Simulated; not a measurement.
## The 1T-ZrSSe monolayer under a gate

How does the 1T-ZrSSe monolayer take up charge from its gate?

Calculated with an electronic-structure code; plane-wave DFT, PBE-D3(BJ), built-in PAW.

### Step 1. The starting structure

The cell holds 3 atoms: 1 Se, 1 Zr and 1 S. Its edges and angles: a = 3.740 Å, b = 3.740 Å, c = 37.602 Å, α = 90.0°, β = 90.0°, γ = 120.0°. Vacuum lies along c.

### Step 2. Relaxation

The starting cell is a guess, so the in-plane lattice and the atoms are relaxed first, with the slab cut off from its images along the normal.

input.yaml reads:

```yaml
crystal:
  lattice:
    - [3.74, 0.0, 0.0]
    - [-1.87, 3.2389350102, 0.0]
    - [0.0, 0.0, 37.6022577791]
  atoms:
    - { symbol: Se, position: [0.6666666667, 0.3333333333, 0.4560896343] }
    - { symbol: Zr, position: [0.0, 0.0, 0.5032857557] }
    - { symbol: S, position: [0.3333333333, 0.6666666667, 0.5439103657] }
  periodic: [true, true, false]
kpoints:
  mp_grid: { grid: [12, 12, 1] }
hamiltonian:
  xc: pbe
  dispersion: d3bj
scf:
  occupations: { method: fermi_dirac, width: 0.05 }
  convergence: { dr2_threshold: 1.0e-09 }
relax:
  f_tol: 0.004
  max_steps: 90
  cell: {}
output:
  write_potential: true
  write_density: true
  volumetric_format: npy
```

Run with:

```sh
dft run input.yaml --threads 4 --pin off --max-ram 8192MiB --backend cpu --events-out ev --progress --plain --runs-dir out
```

Numbers of over 12 decimals in the logs are rounded to 6 here.

Log:

```text
Warning: relax.cell: scf.convergence.dr2_threshold = 1e-9 eV is looser than the 1.69539358454e-10 eV advised for a relaxation that steers and ends on the stress (1e-10 eV for each atom of the cell: 3, times the square of relax.cell.stress_2d_tol = 0.05 N/m over 13.3 Å (the atoms' height at the walk's start and 5 Å past either face), 3.759e-2 GPa, over a crystal's default 0.05). What an SCF threshold leaves in a stress goes as its square root, and in the free energy as the threshold itself, and one threshold admits the most on a small cell: [figures from the program's tests cut] Set scf.convergence.dr2_threshold to 1.69539358454e-10 eV or tighter. [rest of the remark cut]
Engine: dft, x86_64-unknown-linux-gnu
Pseudopotentials: kind: paw
Pseudopotential: Se, paw, valence charge 16, recommended cutoff 420 eV (normal), Se.paw
Pseudopotential: Zr, paw, valence charge 12, recommended cutoff 420 eV (normal), Zr.paw
Pseudopotential: S, paw, valence charge 6, recommended cutoff 420 eV (normal), S.paw
Functional definition: PBE
  parameter kappa = 0.804
  parameter beta = 0.066725
  exchange = pbe_x(kappa = kappa, mu = beta*pi^2/3)
  correlation = pbe_c(beta = beta)
Crystal: 3 atoms, lattice volume = 455.499 Å³
Basis set: ecut = 420 eV, 8957 PW (Γ), exchange–correlation on 50×50×512 points (8 copies of the dense FFT grid, shifted against one another)
Bands: 21, of which v1, the nominal top of the filled ones, is band 17 counted from 1 (16 counted from 0)
Symmetry: 6 space group operations
Space group: P3m1 (ITA 156), of the structure as read, at distance tolerance 7.7e-5 Å
k-points: 19 of 144 (time reversal used)
Non-local potential: Se, projectors of the file, l = 0: 2, l = 1: 2, l = 2: 3, l = 3: 1
Non-local potential: Zr, projectors of the file, l = 0: 3, l = 1: 2, l = 2: 2, l = 3: 2
Non-local potential: S, projectors of the file, l = 0: 2, l = 1: 2, l = 2: 2
PAW form: soft (Blöchl's): semilocal exchange-correlation on the pseudo side does not see the compensation charge
PAW one-centre angular grid: Se, 590 points (default); XC on 64 Gauss nodes
PAW one-centre angular grid: Zr, 590 points (default); XC on 64 Gauss nodes
PAW one-centre angular grid: S, 110 points (default); XC on 64 Gauss nodes
Initial density: superposition of atomic densities (neutral atoms: chi_scale 0, normalization atom), corrected by the library's trained network
Initial wavefunctions: pseudopotential atomic-orbital guess
Functional: x = pbe(κ = 0.804, μ = 0.219515), c = pbe(β = 0.066725)
SCF iter   1: F=—  HF=-10559.918706 eV  |F-HF|=—  |Δ(HF+E_count)|=         —  Δρ=9.20e-4  dr2=3.99e-2  ethr=1.77e-3  ⟨swp⟩=11.2  Hψ=2732  notcnv=0
preconditioner: auto → Resta (q_TF=auto, 1.770 Å⁻¹)  ε∞=1.9  [insulator: Δε(μ)=0.386 eV  Ē_g=7.173 eV  σ=0.050 eV  W_gap=0.95  n_scr=20 (ndim 8)  ℏωp=7.0 eV  f_vac=0.810  D(μ)=0.04/eV (n_scr^D=0)  ε∞_Penn≈1.9  vacuum switching on, ρ_ref=3.7e-3 e/Å³]
SCF iter   2: F=—  HF=-10559.928759 eV  |F-HF|=—  |Δ(HF+E_count)|=   1.01e-2  Δρ=1.73e-3  dr2=1.45e-1  ethr=1.17e-4  ⟨swp⟩=4.1  Hψ=923  notcnv=0
preconditioner: auto → LDOS  [insulator: Δε(μ)=0.272 eV  Ē_g=7.164 eV  σ=0.050 eV  W_gap=0.86  n_scr=20 (ndim 8)  ℏωp=7.0 eV  f_vac=0.810  D(μ)=0.11/eV (n_scr^D=2)  ε∞_Penn≈1.9  β→1.0]
SCF iter   3: F=—  HF=-10559.916946 eV  |F-HF|=—  |Δ(HF+E_count)|=   1.18e-2  Δρ=3.85e-4  dr2=2.01e-3  ethr=1.17e-4  ⟨swp⟩=2.9  Hψ=646  notcnv=0
SCF iter   4: F=—  HF=-10559.916443 eV  |F-HF|=—  |Δ(HF+E_count)|=   5.03e-4  Δρ=9.47e-5  dr2=7.46e-5  ethr=5.91e-6  ⟨swp⟩=3.1  Hψ=678  notcnv=0
SCF iter   5: F=—  HF=-10559.916466 eV  |F-HF|=—  |Δ(HF+E_count)|=   2.34e-5  Δρ=2.85e-5  dr2=1.38e-5  ethr=2.19e-7  ⟨swp⟩=3.1  Hψ=765  notcnv=0
SCF iter   6: F=—  HF=-10559.916463 eV  |F-HF|=—  |Δ(HF+E_count)|=   2.73e-6  Δρ=1.40e-5  dr2=2.95e-6  ethr=4.05e-8  ⟨swp⟩=3.0  Hψ=633  notcnv=0
SCF iter   7: F=—  HF=-10559.916549 eV  |F-HF|=—  |Δ(HF+E_count)|=   8.58e-5  Δρ=4.42e-6  dr2=1.94e-7  ethr=8.67e-9  ⟨swp⟩=2.9  Hψ=665  notcnv=0
SCF iter   8: F=—  HF=-10559.916549 eV  |F-HF|=—  |Δ(HF+E_count)|=   1.16e-7  Δρ=1.61e-6  dr2=2.52e-8  ethr=5.71e-10  ⟨swp⟩=2.8  Hψ=723  notcnv=0
SCF iter   9: F=—  HF=-10559.916549 eV  |F-HF|=—  |Δ(HF+E_count)|=   1.45e-8  Δρ=3.39e-7  dr2=1.32e-9  ethr=7.41e-11  ⟨swp⟩=2.8  Hψ=687  notcnv=0
SCF iter  10: F=-10559.916549 eV  HF=-10559.916549 eV  |F-HF|=1.23e-9  |Δ(HF+E_count)|=   1.92e-9  Δρ=7.29e-8  dr2=1.70e-11  ethr=2.94e-12  ⟨swp⟩=11.0  Hψ=2883  notcnv=0
SCF 1 converged in 10 iterations: F = -10559.916549 eV  dr2 = 1.70e-11
  greatest PAW one-centre occupation: 1.000 electrons in one spin orbital (limit 2), on the Se atom at site 0 (counted from 0), in its partial waves of l = 2
relax step   1: F+E_penalty+E_count = -10559.91654916 eV  Δ(F+E_penalty+E_count) = +0.000e0 eV  max|allowed force component| = 1.395e0 eV/Å  Δτ_max = 0.0000 Å  P = -3.663 N/m  Ω = 455.499 Å³  fix = [c, alpha, beta]  reactions: c +0.000 N/m  (10 SCF iters, accepted)
Crystal: 3 atoms, lattice volume = 451.346 Å³
Basis set: ecut = 420 eV, 8861 PW (Γ), exchange–correlation on 50×50×512 points (8 copies of the dense FFT grid, shifted against one another)
Initial density: handed on by an earlier stage of this run
Initial wavefunctions: those handed on with the density
iter 1 solved again at ethr=8.19e-4 eV; its pass at ethr=3.10e-3 eV (dr2=2.78e-1 eV) is discarded
SCF iter   1: F=—  HF=-10560.153660 eV  |F-HF|=—  |Δ(HF+E_count)|=         —  Δρ=4.24e-3  dr2=3.03e-1  ethr=8.19e-4  ⟨swp⟩=2.0  Hψ=3187  notcnv=0
eigensolver tolerance schedule calibrated: the retry pair's looser diagonalisation under-reported the residual by θ = 0.08 (0.14/decade); ethr = c·dr2/N_el runs at the constant in force after the calibration composes with the one it found (an armed cap, an earlier calibration), c = 4.9e-2
preconditioner: auto → Resta (q_TF=auto, 1.773 Å⁻¹)  ε∞=1.9  [insulator: Δε(μ)=0.758 eV  Ē_g=7.555 eV  σ=0.050 eV  W_gap=1.00  n_scr=20 (ndim 8)  ℏωp=7.0 eV  f_vac=0.820  D(μ)=0.00/eV (n_scr^D=0)  ε∞_Penn≈1.9  vacuum switching on, ρ_ref=4.1e-3 e/Å³]
SCF iter   2: F=—  HF=-10560.113996 eV  |F-HF|=—  |Δ(HF+E_count)|=   3.97e-2  Δρ=3.00e-3  dr2=1.09e-1  ethr=4.41e-4  ⟨swp⟩=4.3  Hψ=880  notcnv=0
SCF iter   3: F=—  HF=-10560.092488 eV  |F-HF|=—  |Δ(HF+E_count)|=   2.15e-2  Δρ=9.54e-4  dr2=5.09e-3  ethr=1.58e-4  ⟨swp⟩=3.2  Hψ=818  notcnv=0
SCF iter   4: F=—  HF=-10560.092932 eV  |F-HF|=—  |Δ(HF+E_count)|=   4.44e-4  Δρ=5.70e-4  dr2=1.08e-2  ethr=7.40e-6  ⟨swp⟩=3.4  Hψ=884  notcnv=0
[...]
SCF 2 converged in 10 iterations: F = -10560.091954 eV  dr2 = 1.89e-10
relax step   2: F+E_penalty+E_count = -10560.09195411 eV  Δ(F+E_penalty+E_count) = -1.754e-1 eV  max|allowed force component| = 6.562e-1 eV/Å  Δτ_max = 0.1950 Å  P = +0.994 N/m  Ω = 451.346 Å³  energy of the carried Pulay correction = +5.596e-5 eV  fix = [c, alpha, beta]  reactions: c +0.000 N/m  (10 SCF iters, accepted)
Crystal: 3 atoms, lattice volume = 449.448 Å³
Basis set: ecut = 420 eV, 8825 PW (Γ), exchange–correlation on 50×50×512 points (8 copies of the dense FFT grid, shifted against one another)
iter 1 solved again at ethr=9.34e-5 eV; its pass at ethr=3.10e-3 eV (dr2=3.18e-2 eV) is discarded
SCF iter   1: F=—  HF=-10560.134487 eV  |F-HF|=—  |Δ(HF+E_count)|=         —  Δρ=1.38e-3  dr2=2.92e-2  ethr=9.34e-5  ⟨swp⟩=2.1  Hψ=2912  notcnv=0
preconditioner: auto → Resta (q_TF=auto, 1.774 Å⁻¹)  ε∞=1.8  [insulator: Δε(μ)=0.702 eV  Ē_g=7.612 eV  σ=0.050 eV  W_gap=1.00  n_scr=20 (ndim 8)  ℏωp=7.0 eV  f_vac=0.814  D(μ)=0.00/eV (n_scr^D=0)  ε∞_Penn≈1.8  vacuum switching on, ρ_ref=4.2e-3 e/Å³]
SCF iter   2: F=—  HF=-10560.131508 eV  |F-HF|=—  |Δ(HF+E_count)|=   2.98e-3  Δρ=1.04e-3  dr2=1.46e-2  ethr=8.58e-5  ⟨swp⟩=3.1  Hψ=742  notcnv=0
SCF iter   3: F=—  HF=-10560.129053 eV  |F-HF|=—  |Δ(HF+E_count)|=   2.46e-3  Δρ=3.72e-4  dr2=1.12e-3  ethr=4.31e-5  ⟨swp⟩=2.6  Hψ=652  notcnv=0
SCF iter   4: F=—  HF=-10560.129044 eV  |F-HF|=—  |Δ(HF+E_count)|=   8.67e-6  Δρ=2.55e-4  dr2=2.26e-3  ethr=3.28e-6  ⟨swp⟩=3.2  Hψ=756  notcnv=0
SCF iter   5: F=—  HF=-10560.128834 eV  |F-HF|=—  |Δ(HF+E_count)|=   2.11e-4  Δρ=8.04e-5  dr2=8.20e-5  ethr=3.28e-6  ⟨swp⟩=2.8  Hψ=550  notcnv=0
SCF iter   6: F=—  HF=-10560.128809 eV  |F-HF|=—  |Δ(HF+E_count)|=   2.43e-5  Δρ=2.01e-5  dr2=5.01e-6  ethr=2.41e-7  ⟨swp⟩=3.1  Hψ=727  notcnv=0
SCF iter   7: F=—  HF=-10560.128808 eV  |F-HF|=—  |Δ(HF+E_count)|=   1.55e-6  Δρ=4.63e-6  dr2=1.38e-7  ethr=1.47e-8  ⟨swp⟩=3.1  Hψ=660  notcnv=0
SCF iter   8: F=—  HF=-10560.128891 eV  |F-HF|=—  |Δ(HF+E_count)|=   8.31e-5  Δρ=1.32e-6  dr2=1.56e-8  ethr=4.04e-10  ⟨swp⟩=3.5  Hψ=867  notcnv=0
SCF iter   9: F=-10560.128891 eV  HF=-10560.128891 eV  |F-HF|=9.68e-10  |Δ(HF+E_count)|=   3.03e-8  Δρ=2.47e-7  dr2=5.15e-10  ethr=2.94e-12  ⟨swp⟩=10.1  Hψ=3481  notcnv=0
SCF 3 converged in 9 iterations: F = -10560.128891 eV  dr2 = 5.15e-10
relax step   3: F+E_penalty+E_count = -10560.12889079 eV  Δ(F+E_penalty+E_count) = -3.694e-2 eV  max|allowed force component| = 5.608e-2 eV/Å  Δτ_max = 0.0669 Å  P = -0.439 N/m  Ω = 449.448 Å³  energy of the carried Pulay correction = +8.171e-5 eV  fix = [c, alpha, beta]  reactions: c -0.000 N/m  (9 SCF iters, accepted)
[...]
relax step   4: F+E_penalty+E_count = -10560.12999895 eV  Δ(F+E_penalty+E_count) = -1.108e-3 eV  max|allowed force component| = 1.641e-2 eV/Å  Δτ_max = 0.0007 Å  P = -0.121 N/m  Ω = 447.091 Å³  energy of the carried Pulay correction = +1.138e-4 eV  fix = [c, alpha, beta]  reactions: c -0.000 N/m  (8 SCF iters, accepted)
[...]
relax step   5: F+E_penalty+E_count = -10560.13012846 eV  Δ(F+E_penalty+E_count) = -1.295e-4 eV  max|allowed force component| = 3.381e-3 eV/Å  Δτ_max = 0.0019 Å  P = +0.002 N/m  Ω = 445.962 Å³  energy of the carried Pulay correction = +1.293e-4 eV  fix = [c, alpha, beta]  reactions: c +0.000 N/m  (7 SCF iters, accepted)
Initial wavefunctions: pseudopotential atomic-orbital guess (no wavefunctions were taken with the density)
iter 1 solved again at ethr=9.64e-8 eV; its pass at ethr=3.10e-3 eV (dr2=3.28e-5 eV) is discarded
SCF iter   1: F=—  HF=-10560.129905 eV  |F-HF|=—  |Δ(HF+E_count)|=         —  Δρ=7.52e-6  dr2=3.37e-8  ethr=9.64e-8  ⟨swp⟩=6.2  Hψ=4614  notcnv=0
preconditioner: auto → Resta (q_TF=auto, 1.777 Å⁻¹)  ε∞=1.9  [insulator: Δε(μ)=0.623 eV  Ē_g=7.598 eV  σ=0.050 eV  W_gap=1.00  n_scr=20 (ndim 8)  ℏωp=7.0 eV  f_vac=0.815  D(μ)=0.00/eV (n_scr^D=0)  ε∞_Penn≈1.9  vacuum switching on, ρ_ref=4.2e-3 e/Å³]
SCF iter   2: F=—  HF=-10560.129979 eV  |F-HF|=—  |Δ(HF+E_count)|=   7.47e-5  Δρ=3.80e-6  dr2=8.68e-9  ethr=9.91e-11  ⟨swp⟩=4.2  Hψ=1169  notcnv=0
SCF iter   3: F=—  HF=-10560.129979 eV  |F-HF|=—  |Δ(HF+E_count)|=   2.30e-8  Δρ=9.54e-7  dr2=5.18e-9  ethr=2.55e-11  ⟨swp⟩=2.8  Hψ=812  notcnv=0
SCF iter   4: F=-10560.129979 eV  HF=-10560.129979 eV  |F-HF|=2.80e-10  |Δ(HF+E_count)|=  2.56e-10  Δρ=4.09e-7  dr2=5.22e-10  ethr=2.94e-12  ⟨swp⟩=14.3  Hψ=3642  notcnv=0
SCF 6 converged in 4 iterations: F = -10560.129979 eV  dr2 = 5.22e-10
relax step   6: F+E_penalty+E_count = -10560.12997938 eV  Δ(F+E_penalty+E_count) = +1.491e-4 eV  max|allowed force component| = 3.381e-3 eV/Å  Δτ_max = 0.0000 Å  P = +0.003 N/m  Ω = 445.962 Å³  fix = [c, alpha, beta]  reactions: c +0.000 N/m  stress off target by 2.91e-3 N/m on what of the cell is left free  SCF on the basis re-selected at this cell (its energy is not comparable with the rows above)  (4 SCF iters)
basis re-selected at this cell: Δ(F+E_penalty+E_count) = +1.491e-4 eV, ΔP = +0.001 N/m vs the last step (what re-selecting the basis moved, of the pressure what is left beyond the Pulay correction that the steps carried, after the strain that the cell walked since its last selection, with what the two solves' SCF thresholds leave and, on support functions, any second-order correction that the steps lacked; it is no m [...]
SCF converged after 4 iterations
Free energy (F): -10560.129979 eV
Harris-Foulkes:  -10560.129979 eV  (|F-HF|=2.80e-10)
Internal energy: -10560.129910 eV  (E = F + TS)
E sigma→0 (E₀):  -10560.129945 eV
Entropy (-TS):   -0.000070 eV (-0.023 meV/atom)
Fermi energy:    -5.496076 eV
--- Per-component energies (eV) ---
  E_band       = -1003.195389
  E_kinetic    = 558.481108
  E_local      = -73426.508965  (includes V_loc(G=0)·N_el)
  E_nonlocal   = -489.716246
  E_hartree    = 36298.515848
  E_xc         = -363.959185
  E_vxc        = -377.676651  (∫ρ·V_xc dr)
  E_paw        = -5464.579061  (= ΣΔE_a)
  E_vpaw       = 135.195421  (= ΣTr[D̂ρ^β])
  E_aug_tail   = -0.000568  (compensation charges beyond the density's cutoff)
  E_ewald      = 32328.415286
  E_disp       = -0.778126  (pairwise vdW)
  E_smearing   = -0.000070  (= −TS)
  E_closure    = 0.000000  (closes the sum)
  Σ components = -10560.129979   (vs F -10560.129979, Δ=0.00e0)
--- Forces (eV/Å), atoms counted from 1 ---
  atom   1  Se     0.00000000     0.00000000     0.00093749
  atom   2  Zr    -0.00000000    -0.00000000    -0.00338134
  atom   3  S      0.00000000    -0.00000000     0.00244271
  max |Σ_I F_I| component: 1.14e-6 eV/Å
--- 2D stress c σ (N/m, compression-positive) ---
        0.002908       0.000000       0.000000
        0.000000       0.002908       0.000000
        0.000000       0.000000       0.000000
  P = ½ c Tr σ = 0.0029 N/m
--- Band table (eV; the first three rows and the last of 19) ---
  k-point 0: bands = [... 13 lower, -8.6470, -7.0192, -5.7826, -5.7826, -4.5415, -4.5415, -3.7988, -1.0678]
  k-point 1: bands = [... 13 lower, -8.6120, -6.8659, -6.3156, -6.0229, -4.4658, -4.2645, -3.6598, -1.4758]
  k-point 2: bands = [... 13 lower, -8.5300, -7.3739, -6.5720, -6.4121, -4.5653, -3.7829, -3.3765, -1.8749]
  k-point 18: bands = [... 13 lower, -9.1764, -8.0596, -7.8385, -7.7716, -3.7649, -3.3005, -3.0484, -1.1597]
  the weakly bound empty levels are not read free of the cell's end (no_gap_told)
--- Relaxed structure (5 steps of the walk, 5 accepted, 1 SCFs on fresh bases) ---
  F+E_penalty+E_count = -10560.12997938 eV   max|allowed force component| = 3.381e-3 eV/Å   (the final SCF, on the basis selected at the relaxed cell)
  cell:  # Å, volume = 445.9617 Å³
    - [3.700637, -2.913443500998724e-18, 0]
    - [-1.850319, 3.204846, 0]
    - [0, 0, 37.6022577791]
  atoms:
    - { symbol: Se, position: [0.666667, 0.333333, 0.459454] }
    - { symbol: Zr, position: [0, 0, 0.503290] }
    - { symbol: S, position: [0.333333, 0.666667, 0.540542] }
```

The job ended after 68 s (4 threads of AMD EPYC (Zen 3), shared host; peak memory 0.82 GiB).

The steps of the relaxation:

| step | energy less that of the first step (eV) | largest force component (eV/Å) | volume (Å³) |
| --- | --- | --- | --- |
| 1 | 0.0000 | 1.3952 | 455.50 |
| 2 | -0.1754 | 0.6562 | 451.35 |
| 3 | -0.2123 | 0.0561 | 449.45 |
| 4 | -0.2135 | 0.0164 | 447.09 |
| 5 | -0.2136 | 0.0034 | 445.96 |
| 6* | -0.2134 | 0.0034 | 445.96 |

Relaxation steps marked * repeat the geometry before them on a plane-wave basis chosen anew for their cell, so energy and pressure can jump there.

The run keeps the 6 symmetry operations that it works with, so distortions that break them were not tested.

```
cell as run  before  after  change
      a (Å)   3.740  3.701  -1.1 %
      b (Å)   3.740  3.701  -1.1 %
```

The atoms that moved most (Å, along periodic axes as changes of fractional coordinates times the final cell, across vacuum about the mean position):

| atom | dx | dy | dz | length |
| --- | --- | --- | --- | --- |
| S3 | 0.000 | 0.000 | -0.127 | 0.127 |
| Se1 | 0.000 | 0.000 | 0.127 | 0.127 |

Final coordinates:

```xyz
3
Lattice="3.7006 0.0000 0.0000 -1.8503 3.2048 0.0000 0.0000 0.0000 37.6023" Properties=species:S:1:pos:R:3
Se    1.8503    1.0683   17.2765
Zr    0.0000    0.0000   18.9248
S     0.0000    2.1366   20.3256
```

The lattice constant a goes from 3.740 to 3.701 Å.

(Continued in part 2 of 3.)

[Logs are printed without paths, hosts, clocks, repeated set-up lines and the standing remarks that a program may print on its own settings, such as how far it seeks lower states.]

[Hosts, paths, dates, database ids (printed as entryN), source tags and the programs' standing remarks are cut or masked in the printed files.]

[Maps of the electrostatic potential energy from the program leave out the sawtooth potential of an applied field or a dipole correction, so their vacuum need not be flat; planar profiles and work functions include it.]
